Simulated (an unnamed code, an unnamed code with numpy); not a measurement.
# CsLiH2 (invented, alpha-NaFeO2 type): hot electrons and the phonons, part 2 of 4

Aim: follow the phonons of CsLiH2 (invented, alpha-NaFeO2 type) as the electron temperature rises. The cell was relaxed beforehand at this level; its volume lies 0.2 % over that of the starting entry.

unnamed code; DFT PBEsol, scalar-relativistic, plane waves, PAW.

So far. Step 3 (Self-consistent run, smearing width 0.05 eV, width 0.05 …): At this level the gap is 1.67 eV on the k-mesh of the self-consistent run, which can miss the band edges. The relaxed cell has a = 3.609, c = 19.065 Å (conventional setting).

### Step 5. Self-consistent run, smearing width 0.3 eV, width 0.3 eV

Against step 3, at the same geometry, the smearing width changes.

input.yaml

```yaml
crystal:
  lattice:
    - [1.8046302142, 1.0419035646, 6.3549330718]
    - [-1.8046302142, 1.0419035646, 6.3549330718]
    - [0.0, -2.0838076552, 6.3549329855]
  atoms:
    - { symbol: Li, position: [1.0, 0.0, 0.0] }
    - { symbol: Cs, position: [0.5, 0.5, 0.5] }
    - { symbol: H, position: [0.2752069656, 0.2752069656, 0.2752069656] }
    - { symbol: H, position: [0.7247930344, 0.7247930344, 0.7247930344] }
kpoints:
  mp_grid: { grid: [12, 12, 12] }
hamiltonian:
  xc: pbesol
scf:
  occupations: { method: fermi_dirac, width: 0.3 }
  n_extra_bands: 10
output:
  forces: true
  stress: true
  eigenvalues: true
  populations: true
```

Started as:

```console
dft run input.yaml --threads 4 --pin off --max-ram 8192MiB --backend cpu --events-out ev --progress --plain --runs-dir out
```

Numbers of over 12 decimals in the logs are rounded to 6 here.

Output:

```text
[...]
Crystal: 4 atoms, lattice volume = 71.693 Å³
Basis set: ecut = 420 eV, 1407 PW (Γ), FFT grids on a1−a3, a2−a3, a3, exchange–correlation on 50×50×90 points (8 copies of the dense FFT grid, shifted against one another)
Bands: 17, of which v1, the nominal top of the filled ones, is band 7 counted from 1 (6 counted from 0)
Symmetry: 12 space group operations
[...]
k-point 2: bands = [... 3 lower, -4.6523, -3.9280, 0.8187, 3.4376, 6.7831, 8.1355, 9.9962, 10.3528, ... 6 higher]
  k-point 188: bands = [... 3 lower, -3.7368, -3.7368, 1.5388, 2.0478, 6.4601, 9.0856, 9.0856, 10.6877, ... 6 higher]
--- Löwdin populations: 4 sites ---
  site symbol       q [e]
     0     Li      2.4180
     1     Cs      8.2689
     2      H      1.5537
     3      H      1.5537
  spilling = 0.014701 (of n_electrons = 14.000000)
[key lines of the parts left out:]
SCF converged after 6 iterations
Free energy (F): -5820.375987 eV
Fermi energy:    4.619569 eV
P = ⅓ Tr σ = -0.0149 GPa (-0.149 kbar)
```

It took 3.4 s on 4 threads of Arm Neoverse V2, shared host; peak memory 0.5 GiB.

Against step 3 (now smearing width 0.3 eV and width 0.3 eV), the free energy moves by -2.7 meV an atom, the gap on the ground-state mesh goes from 1.67 to 1.70 eV and the direct gap on the ground-state mesh goes from 1.75 eV to 1.78 eV.

### Step 6. Phonons, smearing width 0.3 eV, width 0.3 eV

The geometry of step 4 again, with the smearing width changed.

Edit input.yaml of step 5 so:

```diff
@@ -18,5 +18,4 @@
 output:
-  forces: true
-  stress: true
   eigenvalues: true
-  populations: true
+phonons:
+  method: dfpt
```

Output:

```text
[...]
Crystal: 4 atoms, lattice volume = 71.693 Å³
Basis set: ecut = 420 eV, 1407 PW (Γ), exchange–correlation on 90×90×90 points (8 copies of the dense FFT grid, shifted against one another)
Bands: 17, of which v1, the nominal top of the filled ones, is band 7 counted from 1 (6 counted from 0)
Symmetry: 12 space group operations
k-points: 476 of 1728 (irreducible under 2 space group operations, time reversal used)
[...]
k-point 1: bands = [... 3 lower, -4.0030, -3.7892, 0.5297, 3.5586, 6.2818, 8.5847, 9.3381, 11.4325, ... 6 higher]
  k-point 2: bands = [... 3 lower, -4.6523, -3.9280, 0.8187, 3.4376, 6.7831, 8.1355, 9.9961, 10.3528, ... 6 higher]
  k-point 475: bands = [... 3 lower, -3.7368, -3.7368, 1.5387, 2.0478, 6.4600, 9.0856, 9.0856, 10.6876, ... 6 higher]
[...]
ASR residual: 8.826e-5 → 0.000e0 eV/Å²; symmetrization residual: 4.734e-6 eV/Å²
  ASR residual per site (eV/Å²): 2.38e-5 5.53e-5 8.83e-5 8.83e-5
[...]
[key lines of the parts left out:]
SCF converged after 7 iterations
Free energy (F): -5820.375987 eV
Fermi energy:    4.619557 eV
```

Wall time 1.7 min (4 threads); peak memory 1.9 GiB; 6.5 min of CPU time.

Against step 4 (now smearing width 0.3 eV and width 0.3 eV), the free energy moves by -2.7 meV an atom, the gap on the ground-state mesh goes from 1.67 to 1.70 eV and the direct gap on the ground-state mesh goes from 1.75 eV to 1.78 eV.

### Step 7. Self-consistent run, smearing width 0.7 eV, width 0.7 eV

The geometry of step 5 again, with the smearing width changed.

Edit input.yaml of step 6 so:

```diff
@@ -15,7 +15,8 @@
 scf:
-  occupations: { method: fermi_dirac, width: 0.3 }
+  occupations: { method: fermi_dirac, width: 0.7 }
   n_extra_bands: 10
 output:
+  forces: true
+  stress: true
   eigenvalues: true
-phonons:
-  method: dfpt
+  populations: true
```

Output:

```text
[...]
Crystal: 4 atoms, lattice volume = 71.693 Å³
Basis set: ecut = 420 eV, 1407 PW (Γ), FFT grids on a1−a3, a2−a3, a3, exchange–correlation on 50×50×90 points (8 copies of the dense FFT grid, shifted against one another)
Bands: 17, of which v1, the nominal top of the filled ones, is band 7 counted from 1 (6 counted from 0)
Symmetry: 12 space group operations
[...]
k-point 2: bands = [... 3 lower, -4.4291, -3.6958, 0.6363, 3.2759, 6.9241, 8.2727, 10.1955, 10.3257, ... 6 higher]
  k-point 188: bands = [... 3 lower, -3.5040, -3.5040, 1.3627, 1.9087, 6.5943, 9.2820, 9.2820, 10.6469, ... 6 higher]
--- Löwdin populations: 4 sites ---
  site symbol       q [e]
     0     Li      2.4329
     1     Cs      8.2609
     2      H      1.5026
     3      H      1.5026
  spilling = 0.021503 (of n_electrons = 14.000000)
[key lines of the parts left out:]
SCF converged after 6 iterations
Free energy (F): -5820.672230 eV
Fermi energy:    4.663111 eV
P = ⅓ Tr σ = 0.2978 GPa (2.978 kbar)
```

Run time: 3.6 s. Hardware: 4 threads; peak memory 0.49 GiB; 14 s of CPU time.

Against step 5 (now smearing width 0.7 eV and width 0.7 eV), the free energy moves by -74.1 meV an atom, the gap on the ground-state mesh goes from 1.70 to 1.97 eV, the pressure goes from -0.01 to 0.30 GPa and the direct gap on the ground-state mesh goes from 1.78 eV to 2.09 eV. Forces of up to 0.13 eV/Å remain, so this geometry is not at rest at this level.

### Step 8. Phonons, smearing width 0.7 eV, width 0.7 eV

Against step 6, at the same geometry, the smearing width changes.

Edit input.yaml of step 7 so:

```diff
@@ -18,5 +18,4 @@
 output:
-  forces: true
-  stress: true
   eigenvalues: true
-  populations: true
+phonons:
+  method: dfpt
```

Output:

```text
[...]
Crystal: 4 atoms, lattice volume = 71.693 Å³
Basis set: ecut = 420 eV, 1407 PW (Γ), exchange–correlation on 90×90×90 points (8 copies of the dense FFT grid, shifted against one another)
Bands: 17, of which v1, the nominal top of the filled ones, is band 7 counted from 1 (6 counted from 0)
Symmetry: 12 space group operations
k-points: 476 of 1728 (irreducible under 2 space group operations, time reversal used)
[...]
k-point 1: bands = [... 3 lower, -3.7737, -3.5564, 0.3490, 3.3933, 6.4133, 8.7567, 9.5388, 11.4047, ... 6 higher]
  k-point 2: bands = [... 3 lower, -4.4290, -3.6957, 0.6361, 3.2758, 6.9241, 8.2727, 10.1957, 10.3256, ... 6 higher]
  k-point 475: bands = [... 3 lower, -3.5039, -3.5039, 1.3626, 1.9085, 6.5943, 9.2821, 9.2821, 10.6468, ... 6 higher]
[...]
ASR residual: 4.190e-4 → 0.000e0 eV/Å²; symmetrization residual: 4.514e-6 eV/Å²
  ASR residual per site (eV/Å²): 6.87e-5 4.19e-4 1.38e-4 1.38e-4
[...]
[key lines of the parts left out:]
SCF converged after 9 iterations
Free energy (F): -5820.672230 eV
Fermi energy:    4.663017 eV
```

The job ended after 2.5 min (4 threads; peak memory 2 GiB; 9.6 min of CPU time).

Against step 6 (now smearing width 0.7 eV and width 0.7 eV), the free energy moves by -74.1 meV an atom, the gap on the ground-state mesh goes from 1.70 to 1.97 eV and the direct gap on the ground-state mesh goes from 1.78 eV to 2.09 eV.

### Step 9. The series

This step: DFT PBEsol, scalar-relativistic, plane waves, PAW (unnamed code with numpy post-processing).

At the cell of the ground state; adiabatic phonons, no LO-TO term. Series, by row:

```
Fermi-Dirac width x as an electron temperature (eV)  electron temperature (K)  pressure change (GPa)  gap between the band sets (eV)  Fermi level - valence top (eV)  largest force component (eV/Å)  highest Γ mode (cm⁻¹)  lowest optical Γ mode (cm⁻¹)  lowest mode off Γ (cm⁻¹)
                                               0.05                       580                      0                           1.673                          0.8533                         1.00e-4                  834.4                        -128.7                         -
                                                0.3                      3481                 -0.014                           1.702                           1.016                          0.0147                  822.3                        -124.7                         -
                                                0.7                      8123                  0.299                           1.972                           1.226                          0.1285                    751                         -94.5                         -
```

The frequency by Fermi-Dirac width x as an electron temperature:

```
Fermi-Dirac width x as an electron temperature (eV)  highest Γ mode (cm⁻¹)  lowest optical Γ mode (cm⁻¹)
                                              0.050                    834                          -129
                                              0.300                    822                          -125
                                              0.700                    751                         -94.5
```

(Continued in part 3 of 4.)

[Launcher and loader lines and one remark on files are left out of these logs.]

[Logs are printed without paths, hosts, clocks, repeated set-up lines and the standing remarks that a program may print on its own settings, such as how far it seeks lower states.]

[Hosts, paths, dates, database ids (printed as entryN), source tags and the programs' standing remarks are cut or masked in the printed files.]
